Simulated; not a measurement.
## The gap of InP (F-43m): a ladder of methods and an error budget

Wanted: the gap of InP (F-43m) by functionals, hybrids and G0W0, carried to the basis limit, with what remains uncertain.

Calculated with an electronic-structure code; density functionals, hybrids, G0W0, plane waves, PAW.

**1. The starting structure**

It takes space group F-43m (No. 216, cubic). Conventional cell: a = 5.869 Å, b = 5.869 Å, c = 5.869 Å, α = 90.00°, β = 90.00°, γ = 90.00°. Nearest to In lie 4 P at 2.54 Å. Nearest to P lie 4 In at 2.54 Å. Farther neighbours are not listed.

The cell and positions come from the Crystallography Open Database and are kept as given unless a step says otherwise.

**2. PBE bands**

Levels along a band path, at the cheap level, show where the edges lie and whether the meshes to come will hold them.

This step: DFT, PBE, plane waves, PAW; PAW set soft_1.

File input.yaml:

```yaml
crystal:
  lattice:
    - [0.0, 2.93435, 2.93435]
    - [2.93435, 0.0, 2.93435]
    - [2.93435, 2.93435, 0.0]
  atoms:
    - { symbol: In, position: [0.0, 0.0, 0.0] }
    - { symbol: P, position: [0.25, 0.25, 0.25] }
kpoints:
  mp_grid: { grid: [8, 8, 8] }
  band_path:
    path:
      - [[0.0, 0.0, 0.0], [-0.5, -0.5, 0.0], [-0.375, -0.375, 0.25]]
      - [[-0.375, 0.0, 0.375], [0.0, 0.0, 0.0], [0.0, 0.0, 0.5], [-0.5, -0.25, 0.25], [-0.5, -0.5, 0.0]]
    npoints: 10
hamiltonian:
  xc: pbe
  pseudopotentials: { kind: paw, paw: { folder: soft_1 } }
scf:
  occupations: { method: fermi_dirac, width: 0.02 }
  n_extra_bands: 4
output:
  eigenvalues: true
  write_density: true
  write_potential: true
  elf: true
  volumetric_format: npy
```

Run with:

```bash
> dft run input.yaml --threads 3 --pin off --max-ram 92160MiB --backend cuda --events-out ev --progress --plain --runs-dir out --devices 1 --max-vram 13GiB
```

Numbers of over 12 decimals in the logs are rounded to 6 here.

What it wrote:

```text
scf.n_extra_bands = 4 over 9 filled bands (N_el = 18.0): the run solves 13 bands
GPUs: using 1 of 1 available (devices: 1).
Engine: dft, x86_64-unknown-linux-gnu
Pseudopotentials: kind: paw
Pseudopotential: In, paw, valence charge 13, recommended cutoff 420 eV (normal), soft_1/In.paw
Pseudopotential: P, paw, valence charge 5, recommended cutoff 420 eV (normal), soft_1/P.paw
Functional definition: PBE
  parameter kappa = 0.804
  parameter beta = 0.066725
  exchange = pbe_x(kappa = kappa, mu = beta*pi^2/3)
  correlation = pbe_c(beta = beta)
device memory: the entry about to start is reckoned to put 0.7 GiB on a device that reports 65.1 GiB free (of which the cap on the GPU budget leaves the run 13.0 GiB)
GPU FFT provider: cuFFT
GPU libraries: cuBLAS 13.8.2, cuFFT 12.4.0, cuSOLVER 12.3.4
Crystal: 2 atoms, lattice volume = 50.532 Å³
Basis set: ecut = 420 eV, 965 PW (Γ)
Bands: 13, of which v1, the nominal top of the filled ones, is band 9 counted from 1 (8 counted from 0)
Symmetry: 24 space group operations
Space group: F-43m (ITA 216), of the structure as read, at distance tolerance 3.7e-5 Å
k-points: 29 of 512 (time reversal used)
Non-local potential: In, projectors of the file, l = 0: 2, l = 1: 2, l = 2: 2, l = 3: 1
Non-local potential: P, projectors of the file, l = 0: 2, l = 1: 2, l = 2: 1
PAW form: soft (Blöchl's): semilocal exchange-correlation on the pseudo side does not see the compensation charge
PAW one-centre angular grid: In, 590 points (default); XC on 64 Gauss nodes
PAW one-centre angular grid: P, 110 points (default); XC on 64 Gauss nodes
Initial density: superposition of atomic densities (chi_scale 0.1, normalization cell, long waves kept (reshape's long-wave potential 0.00 eV rms))
Initial wavefunctions: pseudopotential atomic-orbital guess
GPU buffer pool allocated for 27000 grid points (all kernels)
GPU transforms: local potential and band sums: pruned to the plane-wave sphere, on 27×27×27
Functional: x = pbe(κ = 0.804, μ = 0.219515), c = pbe(β = 0.066725)
SCF iter   1: F=—  HF=-6354.278631 eV  |F-HF|=—  |Δ(HF+E_count)|=         —  Δρ=3.46e-2  dr2=8.74e-1  ethr=3.10e-3  ⟨swp⟩=7.2  Hψ=2740  notcnv=0
preconditioner: auto → none  [insulator: Δε(μ)=0.973 eV  Ē_g=14.482 eV  σ=0.020 eV  W_gap=1.00  n_scr=14 (ndim 8)  ℏωp=22.2 eV  f_vac=0.000  D(μ)=0.00/eV (n_scr^D=0)  ε∞_Penn≈3.3]
SCF iter   2: F=—  HF=-6354.061172 eV  |F-HF|=—  |Δ(HF+E_count)|=   2.17e-1  Δρ=1.58e-2  dr2=8.89e-2  ethr=3.10e-3  ⟨swp⟩=3.2  Hψ=917  notcnv=0
SCF iter   3: F=—  HF=-6354.052653 eV  |F-HF|=—  |Δ(HF+E_count)|=   8.52e-3  Δρ=6.40e-3  dr2=1.46e-2  ethr=4.94e-4  ⟨swp⟩=2.8  Hψ=664  notcnv=0
SCF iter   4: F=—  HF=-6354.053033 eV  |F-HF|=—  |Δ(HF+E_count)|=   3.80e-4  Δρ=1.05e-3  dr2=3.80e-4  ethr=8.09e-5  ⟨swp⟩=3.5  Hψ=770  notcnv=0
SCF iter   5: F=—  HF=-6354.052821 eV  |F-HF|=—  |Δ(HF+E_count)|=   2.12e-4  Δρ=2.43e-4  dr2=1.39e-5  ethr=2.11e-6  ⟨swp⟩=2.0  Hψ=664  notcnv=0
SCF iter   6: F=—  HF=-6354.052871 eV  |F-HF|=—  |Δ(HF+E_count)|=   5.06e-5  Δρ=3.46e-5  dr2=3.92e-7  ethr=7.71e-8  ⟨swp⟩=3.0  Hψ=642  notcnv=0
SCF iter   7: F=-6354.052871 eV  HF=-6354.052871 eV  |F-HF|=6.30e-9  |Δ(HF+E_count)|=   1.35e-7  Δρ=3.75e-6  dr2=4.60e-9  ethr=5.56e-10  ⟨swp⟩=5.2  Hψ=1677  notcnv=0
SCF 1 converged in 7 iterations: F = -6354.052871 eV  dr2 = 4.60e-9
[...]
device memory: the entry about to start is reckoned to put 0.8 GiB on a device that reports 58.4 GiB free (of which the cap on the GPU budget leaves the run 13.0 GiB)
NSCF: frozen V_eff on 62 k-points, pencils in batches of 32, up to order 60
SCF converged after 7 iterations
Free energy (F): -6354.052871 eV
Harris-Foulkes:  -6354.052871 eV  (|F-HF|=6.30e-9)
Internal energy: -6354.052871 eV  (E = F + TS)
E sigma→0 (E₀):  -6354.052871 eV
Fermi energy:    7.337387 eV
--- Per-component energies (eV) ---
  E_band       = -52.191001
  E_kinetic    = 287.740567
  E_local      = -1333.484618  (includes V_loc(G=0)·N_el)
  E_nonlocal   = 359.652999
  E_hartree    = 535.119735
  E_xc         = -215.482153
  E_vxc        = -150.000808  (∫ρ·V_xc dr)
  E_paw        = -4768.492889  (= ΣΔE_a)
  E_vpaw       = -286.337882  (= ΣTr[D̂ρ^β])
  E_aug_tail   = 0.000148  (compensation charges beyond the density's cutoff)
  E_ewald      = -1219.106662
  E_smearing   = -0.000000  (= −TS)
  E_closure    = -0.000000  (closes the sum)
  Σ components = -6354.052871   (vs F -6354.052871, Δ=0.00e0)
--- Band table (eV; the first three rows and the last of 29) ---
  k-point 0: bands = [... 5 lower, -4.5095, 6.9803, 6.9803, 6.9803, 7.6725, 11.0695, 11.0695, 11.0695]
  k-point 1: bands = [... 5 lower, -4.3320, 5.4422, 6.7956, 6.7956, 8.6206, 11.2196, 11.3450, 11.3450]
  k-point 2: bands = [... 5 lower, -3.8367, 3.5492, 6.4268, 6.4268, 8.7666, 11.7666, 11.7666, 12.2889]
  k-point 28: bands = [... 5 lower, -2.0714, 1.3995, 4.0456, 4.0881, 11.2704, 11.3442, 12.5400, 13.1851]
```

The job ended after 8.5 s (1 × NVIDIA H100 80GB HBM3 (shared by 6 runs) with 3 threads of AMD EPYC 7R13 (Zen 3), shared host; peak memory 0.89 GiB; 2.8 s of CPU time).

Reading the cycles: dr2 is the Hartree energy of the density residual (eV), the measure of convergence; HF is the Harris–Foulkes estimate of the energy, which meets the free energy F at convergence.

This step gave:

```yaml
filled_bands: 9
gap: 0.6922 eV
valence_top_at: Γ
conduction_bottom_at: Γ
least_direct_gap: 0.6922 eV
```

The gap is direct, at Γ.

The electronic bands at the labelled points (eV, zero at the top of the highest nominally filled band):

```
    point  band 6  band 7  band 8  band 9  band 10  band 11  band 12  band 13
        Γ  -11.49    0.00    0.00    0.00     0.69     4.09     4.09     4.09
  halfway  -10.60   -3.33   -1.40   -1.40     2.49     3.12     6.37     6.37
        X   -9.13   -5.73   -2.31   -2.31     1.77     2.27     9.18     9.56
  halfway   -9.11   -5.69   -2.73   -2.21     2.05     2.87     8.37     8.68
        U   -9.14   -5.59   -3.28   -1.93     2.36     4.38     7.49     7.52
jump to K   -9.14   -5.59   -3.28   -1.93     2.36     4.38     7.49     7.52
  halfway  -10.51   -3.79   -1.99   -0.57     2.82     4.68     4.99     5.21
        Γ  -11.49    0.00    0.00    0.00     0.69     4.09     4.09     4.09
  halfway  -10.82   -3.43   -0.55   -0.55     1.79     4.79     4.79     5.31
        L   -9.78   -5.71   -0.97   -0.97     1.49     4.81     4.81     7.10
  halfway   -9.46   -5.52   -2.68   -1.62     3.16     4.18     5.87     7.21
        W   -9.05   -5.58   -2.93   -2.89     4.29     4.36     5.56     6.20
  halfway   -9.09   -5.66   -2.64   -2.63     2.69     3.10     7.64     7.72
        X   -9.13   -5.73   -2.31   -2.31     1.77     2.27     9.18     9.56
```

The electronic bands as a text plot (rows in eV, shown from -8.0 to 4.1 only):

```
    3.8 |+++             +          ++++                +   +
    3.3 |   +  +        +                             ++    ++
    2.8 |    ++ ++     +   ++++++                    +       ++
    2.3 |   +  ++ +++++ +++      +++                +         +++
    1.8 |  +     +++++++            +     +++++   ++           ++
    1.3 | +                          +   +     +++
    0.8 |+                            +++
    0.3 |
   -0.2 |***                     ***********
   -0.7 | * *                  ** ** *  *   ****
   -1.2 |  * ***            ***  *  *    *      ******
   -1.7 |   *   *         **              *        ** **
   -2.2 |        *********      * **                 *  *      **
   -2.7 |    **        *     ***           *          ** ******
   -3.2 |      *        *****    *          *           **
   -3.7 |                       *
   -4.2 |       *              *             *
   -4.7 |        *           **               *
   -5.2 |         **       **                  *
   -5.7 |           *******                     *****************
   -6.2 |
   -6.7 |
   -7.2 |
   -7.7 |
         Γ           X  U|K            Γ         L        W     X
```

ELF in the ac plane of a cell with a along [110], b along [-110] and c along [001] of the cube at fractional y = 0.000, with atoms of In and P within 0.2 Å of it. It is the smooth field of the valence electrons, not physical close to the nuclei.

Values, 9 rows by 16 columns, each cell a mean:
```
0.08 0.20 0.49 0.75 0.75 0.62 0.26 0.11 0.08 0.20 0.49 0.75 0.75 0.62 0.26 0.11
0.22 0.43 0.82 0.55 0.40 0.82 0.58 0.25 0.22 0.43 0.82 0.55 0.40 0.82 0.58 0.25
0.17 0.51 0.74 0.32 0.19 0.67 0.64 0.24 0.17 0.51 0.74 0.32 0.19 0.67 0.64 0.24
0.04 0.24 0.58 0.74 0.75 0.66 0.35 0.07 0.04 0.24 0.58 0.74 0.75 0.66 0.35 0.07
0.01 0.05 0.19 0.38 0.41 0.26 0.08 0.02 0.01 0.05 0.19 0.38 0.41 0.26 0.08 0.02
0.04 0.03 0.03 0.05 0.06 0.03 0.03 0.04 0.04 0.03 0.03 0.05 0.06 0.03 0.03 0.04
0.16 0.13 0.06 0.02 0.01 0.04 0.10 0.16 0.16 0.13 0.06 0.02 0.01 0.04 0.10 0.16
0.21 0.23 0.16 0.06 0.04 0.13 0.21 0.22 0.21 0.23 0.16 0.06 0.04 0.13 0.21 0.22
0.04 0.20 0.24 0.29 0.30 0.26 0.23 0.07 0.04 0.20 0.24 0.29 0.30 0.26 0.23 0.07
```
Columns run along a (8.3 Å), rows up along c (5.9 Å), edges of the conventional cell, whose origin can differ from the input's. Atoms in or near the plane, at fractional coordinates: In at (0.50, 0.00), In at (0.00, 0.00), P at (0.75, 0.75), P at (0.25, 0.75).

Electrostatic potential energy in the ac plane of a cell with a along [110], b along [-110] and c along [001] of the cube at fractional y = 0.000, with atoms of In and P within 0.2 Å of it. With pseudopotentials it is smooth inside the atoms' cores, unlike the true potential.

Ten even steps from '0' (-40 eV) to '9' (11 eV), each cell a mean:
```
12489999842113689998621
23687667863235786568752
67873003787668861016886
99861001699999830004899
99971002799999840004899
99985225899999973247999
99998778999999998789999
99999999999999999999999
99999999999999999999999
99999999999999999999999
99999999999999999999999
99999999999999999999999
88999999998889999999988
45899999975457899999864
12589999852123799999732
11489999841112699998621
```
Columns run along a (8.3 Å; values clipped at the 3rd and 97th percentile), rows up along c (5.9 Å), edges of the conventional cell, whose origin can differ from the input's. Atoms in or near the plane, at fractional coordinates: In at (0.50, 0.00), In at (0.00, 0.00), P at (0.75, 0.75), P at (0.25, 0.75).

**3. PBE+SOC**

Spin-orbit coupling can split or shift the edges; a non-collinear run measures by how much.

This step: DFT, PBE with spin-orbit coupling, plane waves, PAW; PAW set soft_1.

File input.yaml:

```yaml
crystal:
  lattice:
    - [0.0, 2.93435, 2.93435]
    - [2.93435, 0.0, 2.93435]
    - [2.93435, 2.93435, 0.0]
  atoms:
    - { symbol: In, position: [0.0, 0.0, 0.0] }
    - { symbol: P, position: [0.25, 0.25, 0.25] }
kpoints:
  mp_grid: { grid: [8, 8, 8] }
  band_path:
    path:
      - [0.0, 0.0, 0.0]
      - [-0.5, -0.5, 0.0]
      - [-0.375, -0.375, 0.25]
      - [-0.375, 0.0, 0.375]
      - [0.0, 0.0, 0.5]
      - [-0.5, -0.25, 0.25]
    npoints: 1
hamiltonian:
  xc: pbe
  pseudopotentials: { kind: paw_fr, paw: { folder: soft_1 } }
scf:
  occupations: { method: fermi_dirac, width: 0.02 }
  n_extra_bands: 8
magnetization:
  noncollinear: true
  spin_orbit: true
output:
  eigenvalues: true
```

What it wrote:

```text
[...]
GPUs: using 1 of 1 available (devices: 1).
[...]
non-collinear run that drives no moment, with spin-orbit: no starting moment large enough to seed its density (crystal.atoms[].spin), no starting occupations that ask for one, no magnetisation constraint and no magnetic field, so the semilocal B_xc is pinned to zero
[...]
GPU FFT provider: cuFFT
[...]
k-point 0: bands = [... 14 lower, 7.0091, 7.0091, 7.0091, 7.0091, 7.6734, 7.6734, 10.7576, 10.7576, ... 4 higher]
  k-point 1: bands = [... 14 lower, 6.7526, 6.7526, 6.8244, 6.8354, 8.6179, 8.6179, 11.0344, 11.0344, ... 4 higher]
  k-point 2: bands = [... 14 lower, 6.3734, 6.3734, 6.4629, 6.4768, 8.7631, 8.7631, 11.6190, 11.6190, ... 4 higher]
  k-point 28: bands = [... 14 lower, 3.9588, 4.0431, 4.0964, 4.1492, 11.2676, 11.2711, 11.3304, 11.3582, ... 4 higher]
[key lines of the parts left out:]
SCF converged after 7 iterations
Magnetization: |M| = 0.0000 μB,  M = (+0.0000, +0.0000, +0.0000) μB
Free energy (F): -6355.977053 eV
Fermi energy:    7.348250 eV
```

Wall time 7 s (1 × NVIDIA H100 80GB HBM3 (shared by 6 runs) with 3 threads); peak memory 0.89 GiB; 13 s of CPU time.

Numbers from this step:

* gap: 0.6643 eV
* valence top at: Γ
* conduction bottom at: Γ
* least direct gap: 0.6643 eV

The gap stands −0.03 eV against PBE.

**4. HSE06**

HSE06 mixes in a quarter of exact exchange at short range. Exchange couples all pairs of k points, which makes a full band path dear, so levels are read on the mesh and at chosen points.

This step: DFT, HSE06, plane waves, PAW; PAW set soft_1.

input.yaml, the sections that differ from step 3:

```yaml
kpoints:
  mp_grid: { grid: [4, 4, 4] }
  band_path:
    path:
      - [0.0, 0.0, 0.0]
      - [-0.5, -0.5, 0.0]
      - [-0.375, -0.375, 0.25]
      - [-0.375, 0.0, 0.375]
      - [0.0, 0.0, 0.5]
      - [-0.5, -0.25, 0.25]
    npoints: 1
hamiltonian:
  xc: hse06
  pseudopotentials: { kind: paw, paw: { folder: soft_1 } }
scf:
  occupations: { method: fixed }
  n_extra_bands: 4
# crystal, output: as in step 3
# magnetization: removed
```

What it wrote:

```text
[...]
GPUs: using 1 of 1 available (devices: 1).
[...]
davidson cushion auto → on  (no smearing: the cushion is to keep the highest requested band from converging to the state above it; pin scf.eigensolver.cushion to override)
[...]
GPU FFT provider: cuFFT
GPU libraries: cuBLAS 13.8.2, cuFFT 12.4.0, cuSOLVER 12.3.4
Crystal: 2 atoms, lattice volume = 50.532 Å³
Basis set: ecut = 420 eV, 965 PW (Γ)
[...]
Internal energy: -6358.484187 eV  (E = F + TS)
E sigma→0 (E₀):  -6358.484187 eV
Fermi energy:    6.580454 eV
[...]
--- Band table (eV; the first three rows and the last of 8) ---
  k-point 0: bands = [... 5 lower, -6.1100, 6.5805, 6.5805, 6.5805, 8.0893, 11.4944, 11.4944, 11.4944]
  k-point 1: bands = [... 5 lower, -5.3796, 2.9130, 5.9818, 5.9818, 9.1673, 12.2399, 12.2399, 12.8172]
  k-point 2: bands = [... 5 lower, -4.2493, 0.3627, 5.5262, 5.5262, 8.8461, 12.2291, 12.2291, 14.6105]
  k-point 7: bands = [... 5 lower, -3.4585, 0.5422, 3.3796, 3.4543, 11.6228, 11.9697, 13.0710, 13.6134]
[key lines of the parts left out:]
Free energy (F): -6358.484187 eV
```

Wall time 14 s (1 × NVIDIA H100 80GB HBM3 (shared by 6 runs) with 3 threads); peak memory 1 GiB; 9.6 s of CPU time.

This step gave:

| Item | Value |
| --- | --- |
| gap | 1.509 eV |
| valence top at | Γ |
| conduction bottom at | Γ |
| least direct gap | 1.509 eV |

The gap stands +0.82 eV against PBE.

**5. HSE06+SOC**

This step: DFT, HSE06 with spin-orbit coupling, plane waves, PAW; PAW set soft_1.

input.yaml, the sections that differ from step 4:

```yaml
hamiltonian:
  xc: hse06
  pseudopotentials: { kind: paw_fr, paw: { folder: soft_1 } }
scf:
  occupations: { method: fermi_dirac, width: 0.02 }
  n_extra_bands: 8
magnetization:
  noncollinear: true
  spin_orbit: true
# crystal, kpoints, output: as in step 4
```

What it wrote:

```text
[...]
GPUs: using 1 of 1 available (devices: 1).
[...]
GPU FFT provider: cuFFT
GPU libraries: cuBLAS 13.8.2, cuFFT 12.4.0, cuSOLVER 12.3.4
Crystal: 2 atoms, lattice volume = 50.532 Å³
Basis set: ecut = 420 eV, 965 PW (Γ)
Bands: 26, of which v1, the nominal top of the filled ones, is band 18 counted from 1 (17 counted from 0)
Symmetry: 24 space group operations + 24 with time reversal
[...]
--- Band table (eV; the first three rows and the last of 8) ---
  k-point 0: bands = [... 14 lower, 6.6161, 6.6161, 6.6161, 6.6161, 8.0896, 8.0896, 11.1809, 11.1809, ... 4 higher]
  k-point 1: bands = [... 14 lower, 5.9231, 5.9231, 6.0247, 6.0389, 9.1636, 9.1636, 12.0962, 12.0962, ... 4 higher]
  k-point 2: bands = [... 14 lower, 5.4579, 5.4579, 5.5843, 5.5843, 8.8453, 8.8453, 12.1439, 12.1439, ... 4 higher]
  k-point 7: bands = [... 14 lower, 3.3009, 3.3796, 3.4467, 3.5224, 11.6204, 11.6253, 11.9570, 11.9832, ... 4 higher]
[key lines of the parts left out:]
Magnetization: |M| = 0.0000 μB,  M = (+0.0000, +0.0000, +0.0000) μB
Free energy (F): -6356.514739 eV
Fermi energy:    7.359794 eV
```

The job ended after 15 s (1 × NVIDIA H100 80GB HBM3 (shared by 6 runs) with 3 threads; peak memory 1.3 GiB).

This step gave:

| Quantity | Value |
| --- | --- |
| gap | 1.474 eV |
| valence top at | Γ |
| conduction bottom at | Γ |
| least direct gap | 1.474 eV |

The gap stands −0.04 eV against HSE06.

**6. G0W0, 8×8×8 mesh, 210 empty bands, screening to 150 eV, hard PAW files**

Now the one-shot GW correction: screening in the RPA, then the self-energy of the levels asked for. This step takes hard PAW files.

This step: G0W0 on PBE, plane waves, PAW.

File input.yaml:

```yaml
crystal:
  lattice:
    - [0.0, 2.93435, 2.93435]
    - [2.93435, 0.0, 2.93435]
    - [2.93435, 2.93435, 0.0]
  atoms:
    - { symbol: In, position: [0.0, 0.0, 0.0] }
    - { symbol: P, position: [0.25, 0.25, 0.25] }
kpoints:
  mp_grid: { grid: [8, 8, 8] }
hamiltonian:
  xc: pbe
  pseudopotentials: { kind: paw, source: dft }
scf:
  occupations: { method: fixed }
gw:
  n_empty_bands: 210
  ecut_chi: 150
  qp_bands: [v2, c2]
  qp_kpoints: band_edges
  screening: { model: contour_deformation }
```

What it wrote:

```text
GPUs: using 1 of 1 available (devices: 1).
[...]
GPU FFT provider: cuFFT
GPU libraries: cuBLAS 13.8.2, cuFFT 12.4.0, cuSOLVER 12.3.4
Crystal: 2 atoms, lattice volume = 50.532 Å³
Basis set: ecut = 710 eV, 2109 PW (Γ)
Bands: 17, of which v1, the nominal top of the filled ones, is band 13 counted from 1 (12 counted from 0)
Symmetry: 24 space group operations
[...]
k-points: 29 of 512 (time reversal used)
[...]
27    15     11.0535    -8.1371    -4.2274   -12.4621  0.7543    11.1515    11.1512  root
    28    12      5.0181   -15.3199     2.3568   -12.3682  0.7047     4.3804     4.4232  root ?
    28    13      5.0609   -14.6379     2.2039   -11.8416  0.7089     4.4259     4.4685  root ?
    28    14     12.2432    -6.9487    -4.3028   -11.2294  0.7443    12.2212    12.2212  root
    28    15     12.3175    -9.0174    -4.9617   -14.2075  0.7199    12.5487    12.5458  root
[key lines of the parts left out:]
SCF converged after 7 iterations
Free energy (F): -9723.362791 eV
Fermi energy:    7.951817 eV
```

Elapsed: 55 s, on 1 × NVIDIA H100 80GB HBM3 (shared by 6 runs) with 3 threads; peak memory 1.7 GiB.

Numbers from this step:

* bands summed: 223
* RPA ε∞ on this mesh (eigenvalues): 14.26, 14.26, 14.26
* plane waves in the screening matrix: 181
* G0W0 gap on the mesh: 1.210 eV
* k of the valence top: 0, 0, 0
* k of the conduction bottom: 0, 0, 0
* starting gap on the mesh: 0.6931 eV
* least direct G0W0 gap on the computed points: 1.210 eV

The gap on the mesh goes from 0.69 eV to 1.21 eV, a correction of +0.52 eV. Between the two edge states, bare exchange in place of the xc potential would open the gap by 5.07 eV, and correlation takes back 4.56 eV.

(Continued in part 2 of 3.)

[Paths, hosts, dates, memory and timing lines, banners, echoed tables and standing remarks are left out of the program output.]

[Logs are printed without paths, hosts, clocks, repeated set-up lines and the standing remarks that a program may print on its own settings, such as how far it seeks lower states.]

[Runs of the session that timed out or met a known fault of the program may be left out.]

[Cells called generated may have been cut or substituted from an entry of the Crystallography Open Database or the Materials Project.]

[Hosts, paths, dates, database ids (printed as entryN), source tags and the programs' standing remarks are cut or masked in the printed files.]
